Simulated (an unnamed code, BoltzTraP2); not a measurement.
## KLiH2 (invented, alpha-NaFeO2 type): deformation potentials from strained cells

Aim: how do the band edges of KLiH2 (invented, alpha-NaFeO2 type) move and split under small strains? The cell was relaxed beforehand at this level; its volume lies 10.6 % under that of the starting entry.

Calculated with the unnamed code; DFT LDA, scalar-relativistic, plane waves, PAW.

## (1) The structure

The structure is trigonal, space group R-3m (No. 166). The conventional cell has a = 3.317 Å, b = 3.317 Å, c = 16.989 Å, α = 90.00°, β = 90.00°, γ = 120.00°. Nearest to Li lie 6 H at 2.20 Å. K has 6 H at 2.59 Å nearest. Nearest to H lie 3 Li at 2.20 Å and 3 K at 2.59 Å. Farther neighbours are not listed.

## (2) Tight relaxation

The runs that follow take small differences, which need a base closer to rest than an ordinary relaxation gives.

input.yaml

```yaml
crystal:
  lattice:
    - [1.6586943991, 0.9576474923, 5.6629301901]
    - [-1.6586943991, 0.9576474923, 5.6629301901]
    - [0.0, -1.9152954812, 5.6629301061]
  atoms:
    - { symbol: Li, position: [1.0, 0.0, 0.0] }
    - { symbol: K, position: [0.5, 0.5, 0.5] }
    - { symbol: H, position: [0.269650045, 0.269650045, 0.269650045] }
    - { symbol: H, position: [0.730349955, 0.730349955, 0.730349955] }
kpoints:
  mp_grid: { grid: [9, 9, 9] }
hamiltonian:
  xc: lda
scf:
  occupations: { method: fixed }
output:
  forces: true
  stress: true
  eigenvalues: true
relax:
  adjacent_minimum: "off"
  f_tol: 0.001
  max_steps: 60
  cell: { stress_tol: 0.01 }
```

Started as:

```console
> dft run input.yaml --threads 2 --pin off --max-ram 5120MiB --backend cpu --events-out ev --progress --plain --runs-dir out
```

Numbers of over 12 decimals in the logs are rounded to 6 here.

What it wrote:

```text
[...]
cell:  # Å, volume = 53.8670 Å³
    - [1.657256, 0.956817, 5.661773]
    - [-1.657256, 0.956817, 5.661773]
    - [0, -1.913635, 5.661773]
  atoms:
    - { symbol: Li, position: [1.0, 0.0, 0.0] }
    - { symbol: K, position: [0.5, 0.5, 0.500000] }
    - { symbol: H, position: [0.269703, 0.269703, 0.269703] }
    - { symbol: H, position: [0.730297, 0.730297, 0.730297] }
[key lines of the parts left out:]
SCF converged after 5 iterations
Free energy (F): -1730.008113 eV
Fermi energy:    2.244954 eV
P = ⅓ Tr σ = -0.0023 GPa (-0.023 kbar)
```

Elapsed: 2.1 s, on 2 threads of AMD EPYC 9R45, shared host; peak memory 0.42 GiB; 3.9 s of CPU time.

Little changed from the start: no atom moved by 0.005 Å and no cell edge by 0.1 %.

Numbers from this step:

- free energy: -1730.0081 eV
- pressure: -0.002315 GPa
- energy per atom: -432.5020 eV
- volume per atom: 13.47 Å³
- VBM k: 0.1111, 0.1111, -0.4444
- CBM k: 0, 0, 0
- gap on the ground-state mesh: 2.825 eV
- direct gap on the ground-state mesh: 3.074 eV

## (3) Effective masses

Central differences along 13 directions give the curvature at each extremum. Two step lengths are used, which the caption names.

input.yaml

```yaml
crystal:
  lattice:
    - [1.6572564134, 0.9568172709, 5.6617733107]
    - [-1.6572564134, 0.9568172709, 5.6617733107]
    - [0.0, -1.9136350383, 5.6617732268]
  atoms:
    - { symbol: Li, position: [1.0, 0.0, 0.0] }
    - { symbol: K, position: [0.5, 0.5, 0.5] }
    - { symbol: H, position: [0.2697027782, 0.2697027782, 0.2697027782] }
    - { symbol: H, position: [0.7302972218, 0.7302972218, 0.7302972218] }
kpoints:
  mp_grid: { grid: [9, 9, 9] }
hamiltonian:
  xc: lda
scf:
  occupations: { method: gaussian, width: 0.01 }
  n_extra_bands: 10
output:
  eigenvalues: true
  eigenstates:
    kpoints:
      - [0.0, 0.0, 0.0]
      - [0.002110084, -0.002110084, 0.0]
      - [0.001218258, 0.001218258, -0.002436516]
      - [0.007208794, 0.007208794, 0.007208794]
      - [0.002353493, -0.000630617, -0.001722877]
      - [0.000630617, -0.002353493, 0.001722877]
      - [0.006589442, 0.003605332, 0.005097387]
      - [-0.003605332, -0.006589442, -0.005097387]
      [... 204 more points cut here ...]
checkpoint:
  read: start.run
  write: ck
  compress: false
  write_wavefunctions: false
  write_every: 100000
```

What it wrote:

```text
[...]
Crystal: 4 atoms, lattice volume = 53.867 Å³
Basis set: ecut = 420 eV, 1051 PW (Γ), FFT grids on a1−a3, a2−a3, a3
Bands: 17, of which v1, the nominal top of the filled ones, is band 7 counted from 1 (6 counted from 0)
Symmetry: 12 space group operations
[...]
k-points: 85 of 729
[...]
--- Band table (eV; the first three rows and the last of 85) ---
  k-point 0: bands = [... 3 lower, -10.3408, -10.3408, -1.5043, 1.4779, 5.0695, 9.6686, 9.6686, 11.7314, ... 6 higher]
  k-point 1: bands = [... 3 lower, -10.4972, -10.3718, -1.3008, 1.5089, 5.4007, 8.9424, 9.9689, 11.4324, ... 6 higher]
  k-point 2: bands = [... 3 lower, -10.7437, -10.4491, -0.7576, 1.6167, 6.1666, 7.7940, 9.9769, 10.7721, ... 6 higher]
  k-point 84: bands = [... 3 lower, -10.4971, -10.3719, -0.5256, 0.2318, 6.7296, 8.9454, 9.9219, 10.0909, ... 6 higher]
[key lines of the parts left out:]
SCF converged after 3 iterations
Free energy (F): -1730.008113 eV
Fermi energy:    3.657260 eV
```

Wall time 1.4 s (2 threads); peak memory 0.4 GiB.

Numbers from this step:

| Quantity | Value |
| --- | --- |
| gap | 2.791 eV |
| least direct gap at the extrema | 3.001 eV |

Principal masses from central differences at 0.008 and 0.03 1/Å; none where several bands meet, where no mass tensor could be fitted or where the gap at the point is too small for a parabola. Band extrema:

```tsv
band	point	k1	k2	k3	valleys in the zone	degeneracy	E - E_VBM (eV)	direct gap there (eV)	m1 (m_e)	m2 (m_e)	m3 (m_e)	DOS mass of one valley (m_e)	conductivity mass (m_e)	non-parabolicity (1/eV)
conduction	Γ	0	0	0	1	1	2.791	3.592	0.335	0.689	0.689	0.542	0.51	-
conduction	F	0	-0.5	-0.5	3	1	2.886	3.628	-	-	-	-	-	-
conduction	(0.14,0.61,0.61)	0.1394	-0.3888	-0.3888	6	1	2.888	3.387	0.367	0.688	5.21	1.1	0.686	-
valence	L	0	0	-0.5	3	1	0	3.001	0.45	2.7	4.81	1.8	1.07	-
```

The refined gap is 2.791 eV, 33 meV under the value on the ground-state mesh, which misses an extremum.

## (4) Strained cell: uniform, +0.5 %

Uniform scaling of the cell gives the volume potentials and the stiffness against it.

The cell differs from the one that the last finished run ended in (a 5.976 → 6.006 Å, b 5.976 → 6.006 Å, c 5.976 → 6.006 Å).

input.yaml

```yaml
crystal:
  lattice:
    - [1.6655426955, 0.9616013572, 5.6900821773]
    - [-1.6655426955, 0.9616013572, 5.6900821773]
    - [0.0, -1.9232032135, 5.690082093]
  atoms:
    - { symbol: Li, position: [1.0, 0.0, 0.0] }
    - { symbol: K, position: [0.5, 0.5, 0.5] }
    - { symbol: H, position: [0.2697027782, 0.2697027782, 0.2697027782] }
    - { symbol: H, position: [0.7302972218, 0.7302972218, 0.7302972218] }
kpoints:
  mp_grid: { grid: [6, 6, 6] }
hamiltonian:
  xc: lda
scf:
  occupations: { method: gaussian, width: 0.01 }
  n_extra_bands: 7
output:
  forces: true
  stress: true
  eigenvalues: true
  eigenstates:
    kpoints:
      - [0.0, 0.0, 0.0]
      - [0.0, 0.5, 0.5]
      - [0.5, 0.0, 0.5]
      - [0.5, 0.5, 0.0]
      - [-0.139411686, 0.388771321, 0.388771321]
      - [0.388771321, -0.139411686, 0.388771321]
      - [0.388771321, 0.388771321, -0.139411686]
      - [0.0, 0.0, 0.5]
      - [0.0, 0.5, 0.0]
      - [0.5, 0.0, 0.0]
  write_potential: true
  volumetric_format: npy
relax:
  adjacent_minimum: "off"
  f_tol: 0.002
  max_steps: 30
```

What it wrote:

```text
[...]
--- Relaxed structure (3 steps of the walk, 2 accepted, 0 SCFs on fresh bases) ---
  F+E_penalty+E_count = -1730.00708101 eV   max|allowed force component| = 6.271e-5 eV/Å
  atoms:
    - { symbol: Li, position: [1.000000, -5.551115123125783e-17, 0.0] }
    - { symbol: K, position: [0.5, 0.5, 0.5] }
    - { symbol: H, position: [0.269423, 0.269423, 0.269423] }
    - { symbol: H, position: [0.730577, 0.730577, 0.730577] }
[key lines of the parts left out:]
SCF converged after 5 iterations
Free energy (F): -1730.007081 eV
Fermi energy:    3.565670 eV
P = ⅓ Tr σ = -0.3324 GPa (-3.324 kbar)
```

Wall time 1 s (2 threads); peak memory 0.37 GiB.

Hardly anything moved in the relaxation; the energy changed by under 0.2 meV an atom.

From the run's Fermi level; bands 1 to 7 are filled. Levels at the listed points:

```tsv
k1	k2	k3	band 5 (eV)	band 6 (eV)	band 7 (eV)	band 8 (eV)	band 9 (eV)	band 10 (eV)
0	0	0	-14.01	-5.129	-2.192	1.397	5.997	5.997
0	0.5	0.5	-14.24	-2.565	-2.114	1.503	3.239	4.622
0.5	0	0.5	-14.24	-2.565	-2.114	1.503	3.239	4.622
0.5	0.5	0	-14.24	-2.565	-2.114	1.503	3.239	4.622
-0.1394	0.3888	0.3888	-14.24	-2.777	-1.881	1.505	3.192	4.626
0.3888	-0.1394	0.3888	-14.24	-2.777	-1.881	1.505	3.192	4.626
0.3888	0.3888	-0.1394	-14.24	-2.777	-1.881	1.505	3.192	4.626
0	0	0.5	-14.23	-3.135	-1.397	1.627	3.12	4.077
0	0.5	0	-14.23	-3.135	-1.397	1.627	3.12	4.077
0.5	0	0	-14.23	-3.135	-1.397	1.627	3.12	4.077
```

The pressure is -0.33 GPa.

## (5) Strained cell: uniform, -0.5 %

The opposite sign, so that central differences cancel the even orders.

The cell differs from the one that the last finished run ended in (a 6.006 → 5.947 Å, b 6.006 → 5.947 Å, c 6.006 → 5.947 Å).

Changes to input.yaml since step 4:

```diff
@@ -2,5 +2,5 @@
   lattice:
-    - [1.6655426955, 0.9616013572, 5.6900821773]
-    - [-1.6655426955, 0.9616013572, 5.6900821773]
-    - [0.0, -1.9232032135, 5.690082093]
+    - [1.6489701313, 0.9520331845, 5.6334644442]
+    - [-1.6489701313, 0.9520331845, 5.6334644442]
+    - [0.0, -1.9040668631, 5.6334643607]
   atoms:
```

What it wrote:

```text
[...]
Crystal: 4 atoms, lattice volume = 53.063 Å³
Basis set: ecut = 420 eV, 1051 PW (Γ), FFT grids on a1−a2, a2, −a2+a3
Bands: 14, of which v1, the nominal top of the filled ones, is band 7 counted from 1 (6 counted from 0)
Symmetry: 12 space group operations
[...]
k-points: 32 of 216
[...]
--- Relaxed structure (3 steps of the walk, 2 accepted, 0 SCFs on fresh bases) ---
  F+E_penalty+E_count = -1730.00702927 eV   max|allowed force component| = 1.045e-4 eV/Å
  atoms:
    - { symbol: Li, position: [1.0, 0.0, 0.0] }
    - { symbol: K, position: [0.500000, 0.500000, 0.5] }
    - { symbol: H, position: [0.269959, 0.269959, 0.269959] }
    - { symbol: H, position: [0.730041, 0.730041, 0.730041] }
[key lines of the parts left out:]
SCF converged after 5 iterations
Free energy (F): -1730.007029 eV
Fermi energy:    3.785001 eV
P = ⅓ Tr σ = 0.3538 GPa (3.538 kbar)
```

It took 1 s on 2 threads; peak memory 0.38 GiB; 1.8 s of CPU time.

No atom moved by 0.005 Å in the relaxation.

From the run's Fermi level; bands 1 to 7 are filled. Levels at the listed points:

```tsv
k1	k2	k3	band 5 (eV)	band 6 (eV)	band 7 (eV)	band 8 (eV)	band 9 (eV)	band 10 (eV)
0	0	0	-14.02	-5.228	-2.2	1.394	5.992	5.992
0	0.5	0.5	-14.27	-2.621	-2.162	1.477	3.302	4.617
0.5	0	0.5	-14.27	-2.621	-2.162	1.477	3.302	4.617
0.5	0.5	0	-14.27	-2.621	-2.162	1.477	3.302	4.617
-0.1394	0.3888	0.3888	-14.27	-2.845	-1.91	1.478	3.235	4.632
0.3888	-0.1394	0.3888	-14.27	-2.845	-1.91	1.478	3.235	4.632
0.3888	0.3888	-0.1394	-14.27	-2.845	-1.91	1.478	3.235	4.632
0	0	0.5	-14.26	-3.222	-1.394	1.583	3.082	4.168
0	0.5	0	-14.26	-3.222	-1.394	1.583	3.082	4.168
0.5	0	0	-14.26	-3.222	-1.394	1.583	3.082	4.168
```

The pressure is 0.35 GPa.

## (6) Strained cell: along x, +0.5 %

A stretch along x gives the potentials and stresses for that axis.

Changes to input.yaml since step 5:

```diff
@@ -2,5 +2,5 @@
   lattice:
-    - [1.6489701313, 0.9520331845, 5.6334644442]
-    - [-1.6489701313, 0.9520331845, 5.6334644442]
-    - [0.0, -1.9040668631, 5.6334643607]
+    - [1.6655426955, 0.9568172709, 5.6617733107]
+    - [-1.6655426955, 0.9568172709, 5.6617733107]
+    - [0.0, -1.9136350383, 5.6617732268]
   atoms:
```

What it wrote:

```text
[...]
Crystal: 4 atoms, lattice volume = 54.136 Å³
Basis set: ecut = 420 eV, 1051 PW (Γ), FFT grids on a1−a2, a2, −a2+a3
Bands: 14, of which v1, the nominal top of the filled ones, is band 7 counted from 1 (6 counted from 0)
Symmetry: 4 space group operations
[...]
k-points: 68 of 216
[...]
--- Relaxed structure (3 steps of the walk, 3 accepted, 0 SCFs on fresh bases) ---
  F+E_penalty+E_count = -1730.00780671 eV   max|allowed force component| = 1.082e-3 eV/Å
  atoms:
    - { symbol: Li, position: [1.0, 0.0, 0.0] }
    - { symbol: K, position: [0.500000, 0.500000, 0.500000] }
    - { symbol: H, position: [0.268578, 0.268578, 0.271812] }
    - { symbol: H, position: [0.731422, 0.731422, 0.728188] }
[key lines of the parts left out:]
SCF converged after 5 iterations
Free energy (F): -1730.007807 eV
Fermi energy:    3.652207 eV
P = ⅓ Tr σ = -0.1030 GPa (-1.030 kbar)
```

Wall time 1.6 s (2 threads); peak memory 0.42 GiB.

The steps of the relaxation:

```tsv
step	energy less that of the first step (eV)	largest force component (eV/Å)
1	0.0000	0.0081
2	0.0000	0.0045
3	-0.0001	0.0011
```

Forces are held to the 4 operations that the run works with; a distortion that breaks them can't arise in this run.

The relaxed structure:

```cif
data_structure
_symmetry_space_group_name_H-M 'P 1'
_symmetry_Int_Tables_number 1
_cell_length_a 5.9787
_cell_length_b 5.9787
_cell_length_c 5.9764
_cell_angle_alpha 32.233
_cell_angle_beta 32.233
_cell_angle_gamma 32.351
_cell_volume 54.14
loop_
_atom_site_label
_atom_site_type_symbol
_atom_site_fract_x
_atom_site_fract_y
_atom_site_fract_z
_atom_site_occupancy
Li1 Li 0.00000 0.00000 0.00000 1
K2 K 0.50000 0.50000 0.50000 1
H3 H 0.26858 0.26858 0.27181 1
H4 H 0.73142 0.73142 0.72819 1
```

From the run's Fermi level; bands 1 to 7 are filled. Levels at the listed points:

```tsv
k1	k2	k3	band 5 (eV)	band 6 (eV)	band 7 (eV)	band 8 (eV)	band 9 (eV)	band 10 (eV)
0	0	0	-14.02	-5.177	-2.198	1.389	5.946	6.018
0	0.5	0.5	-14.26	-2.604	-2.153	1.482	3.232	4.612
0.5	0	0.5	-14.26	-2.604	-2.153	1.482	3.232	4.612
0.5	0.5	0	-14.26	-2.596	-2.128	1.476	3.273	4.621
-0.1394	0.3888	0.3888	-14.26	-2.82	-1.914	1.482	3.182	4.619
0.3888	-0.1394	0.3888	-14.26	-2.82	-1.914	1.482	3.182	4.619
0.3888	0.3888	-0.1394	-14.26	-2.81	-1.89	1.48	3.217	4.627
0	0	0.5	-14.25	-3.178	-1.389	1.609	3.102	4.085
0	0.5	0	-14.25	-3.184	-1.424	1.596	3.101	4.099
0.5	0	0	-14.25	-3.184	-1.424	1.596	3.101	4.099
```

## (7) Strained cell: along x, -0.5 %

The opposite sign, so that central differences cancel the even orders.

Changes to input.yaml since step 6:

```diff
@@ -2,4 +2,4 @@
   lattice:
-    - [1.6655426955, 0.9568172709, 5.6617733107]
-    - [-1.6655426955, 0.9568172709, 5.6617733107]
+    - [1.6489701313, 0.9568172709, 5.6617733107]
+    - [-1.6489701313, 0.9568172709, 5.6617733107]
     - [0.0, -1.9136350383, 5.6617732268]
```

What it wrote:

```text
[...]
Crystal: 4 atoms, lattice volume = 53.598 Å³
Basis set: ecut = 420 eV, 1051 PW (Γ), FFT grids on a1−a2, a2, −a2+a3
Bands: 14, of which v1, the nominal top of the filled ones, is band 7 counted from 1 (6 counted from 0)
Symmetry: 4 space group operations
[...]
k-points: 68 of 216
[...]
--- Relaxed structure (3 steps of the walk, 3 accepted, 0 SCFs on fresh bases) ---
  F+E_penalty+E_count = -1730.00778225 eV   max|allowed force component| = 1.687e-3 eV/Å
  atoms:
    - { symbol: Li, position: [1.0, 5.551115123125783e-17, 0.0] }
    - { symbol: K, position: [0.500000, 0.500000, 0.500000] }
    - { symbol: H, position: [0.270769, 0.270769, 0.267583] }
    - { symbol: H, position: [0.729231, 0.729231, 0.732417] }
[key lines of the parts left out:]
SCF converged after 5 iterations
Free energy (F): -1730.007782 eV
Fermi energy:    3.713989 eV
P = ⅓ Tr σ = 0.1094 GPa (1.094 kbar)
```

Run time: 1.7 s. Hardware: 2 threads; peak memory 0.41 GiB; 3.1 s of CPU time.

Step by step:

```tsv
step	energy less that of the first step (eV)	largest force component (eV/Å)
1	0.0000	0.0082
2	0.0000	0.0030
3	0.0000	0.0017
```

The run keeps the 4 symmetry operations that it works with, so distortions that break them were not tested.

Final coordinates:

```xyz
4
Lattice="1.6490 0.9568 5.6618 -1.6490 0.9568 5.6618 0.0000 -1.9136 5.6618" Properties=species:S:1:pos:R:3 pbc="T T T"
Li    1.6490    0.9568    5.6618
K     0.0000    0.0000    8.4927
H     0.0000    0.0061    4.5811
H     0.0000   -0.0061   12.4043
```

From the run's Fermi level; bands 1 to 7 are filled. Levels at the listed points:

```tsv
k1	k2	k3	band 5 (eV)	band 6 (eV)	band 7 (eV)	band 8 (eV)	band 9 (eV)	band 10 (eV)
0	0	0	-14.02	-5.197	-2.213	1.385	5.953	6.027
0	0.5	0.5	-14.26	-2.598	-2.14	1.481	3.292	4.61
0.5	0	0.5	-14.26	-2.598	-2.14	1.481	3.292	4.61
0.5	0.5	0	-14.27	-2.606	-2.166	1.488	3.249	4.601
-0.1394	0.3888	0.3888	-14.26	-2.818	-1.895	1.484	3.227	4.622
0.3888	-0.1394	0.3888	-14.26	-2.818	-1.895	1.484	3.227	4.622
0.3888	0.3888	-0.1394	-14.27	-2.828	-1.919	1.486	3.192	4.614
0	0	0.5	-14.26	-3.196	-1.42	1.584	3.083	4.141
0	0.5	0	-14.26	-3.189	-1.385	1.598	3.084	4.128
0.5	0	0	-14.26	-3.189	-1.385	1.598	3.084	4.128
```

First to last step the energy falls by 0.000 eV; the largest move, 0.006 Å, is that of H3 and 1 other atom alike.

## (8) Strained cell: along z, +0.5 %

A stretch along z gives the potentials and stresses for that axis.

Changes to input.yaml since step 7:

```diff
@@ -2,5 +2,5 @@
   lattice:
-    - [1.6489701313, 0.9568172709, 5.6617733107]
-    - [-1.6489701313, 0.9568172709, 5.6617733107]
-    - [0.0, -1.9136350383, 5.6617732268]
+    - [1.6572564134, 0.9568172709, 5.6900821773]
+    - [-1.6572564134, 0.9568172709, 5.6900821773]
+    - [0.0, -1.9136350383, 5.690082093]
   atoms:
```

What it wrote:

```text
[...]
Crystal: 4 atoms, lattice volume = 54.136 Å³
Basis set: ecut = 420 eV, 1051 PW (Γ), FFT grids on a1−a2, a2, −a2+a3
Bands: 14, of which v1, the nominal top of the filled ones, is band 7 counted from 1 (6 counted from 0)
Symmetry: 12 space group operations
[...]
k-points: 32 of 216
[...]
--- Relaxed structure (3 steps of the walk, 2 accepted, 0 SCFs on fresh bases) ---
  F+E_penalty+E_count = -1730.00766193 eV   max|allowed force component| = 5.833e-5 eV/Å
  atoms:
    - { symbol: Li, position: [1.000000, 1.6653345369377348e-16, 0.0] }
    - { symbol: K, position: [0.500000, 0.500000, 0.500000] }
    - { symbol: H, position: [0.269528, 0.269528, 0.269528] }
    - { symbol: H, position: [0.730472, 0.730472, 0.730472] }
[key lines of the parts left out:]
SCF converged after 5 iterations
Free energy (F): -1730.007662 eV
Fermi energy:    3.631831 eV
P = ⅓ Tr σ = -0.1330 GPa (-1.330 kbar)
```

Elapsed: 1 s, on 2 threads; peak memory 0.38 GiB; 1.8 s of CPU time.

From the run's Fermi level; bands 1 to 7 are filled. Levels at the listed points:

```tsv
k1	k2	k3	band 5 (eV)	band 6 (eV)	band 7 (eV)	band 8 (eV)	band 9 (eV)	band 10 (eV)
0	0	0	-14.02	-5.154	-2.212	1.386	5.999	5.999
0	0.5	0.5	-14.25	-2.57	-2.122	1.501	3.266	4.609
0.5	0	0.5	-14.25	-2.57	-2.122	1.501	3.266	4.609
0.5	0.5	0	-14.25	-2.57	-2.122	1.501	3.266	4.609
-0.1394	0.3888	0.3888	-14.25	-2.786	-1.882	1.503	3.208	4.618
0.3888	-0.1394	0.3888	-14.25	-2.786	-1.882	1.503	3.208	4.618
0.3888	0.3888	-0.1394	-14.25	-2.786	-1.882	1.503	3.208	4.618
0	0	0.5	-14.25	-3.149	-1.386	1.615	3.097	4.111
0	0.5	0	-14.25	-3.149	-1.386	1.615	3.097	4.111
0.5	0	0	-14.25	-3.149	-1.386	1.615	3.097	4.111
```

[end of part 1 of 2]

[Launcher and loader lines and one remark on files are left out of these logs.]

[Logs are printed without paths, hosts, clocks, repeated set-up lines and the standing remarks that a program may print on its own settings, such as how far it seeks lower states.]

[Hosts, paths, dates, database ids (printed as entryN), source tags and the programs' standing remarks are cut or masked in the printed files.]
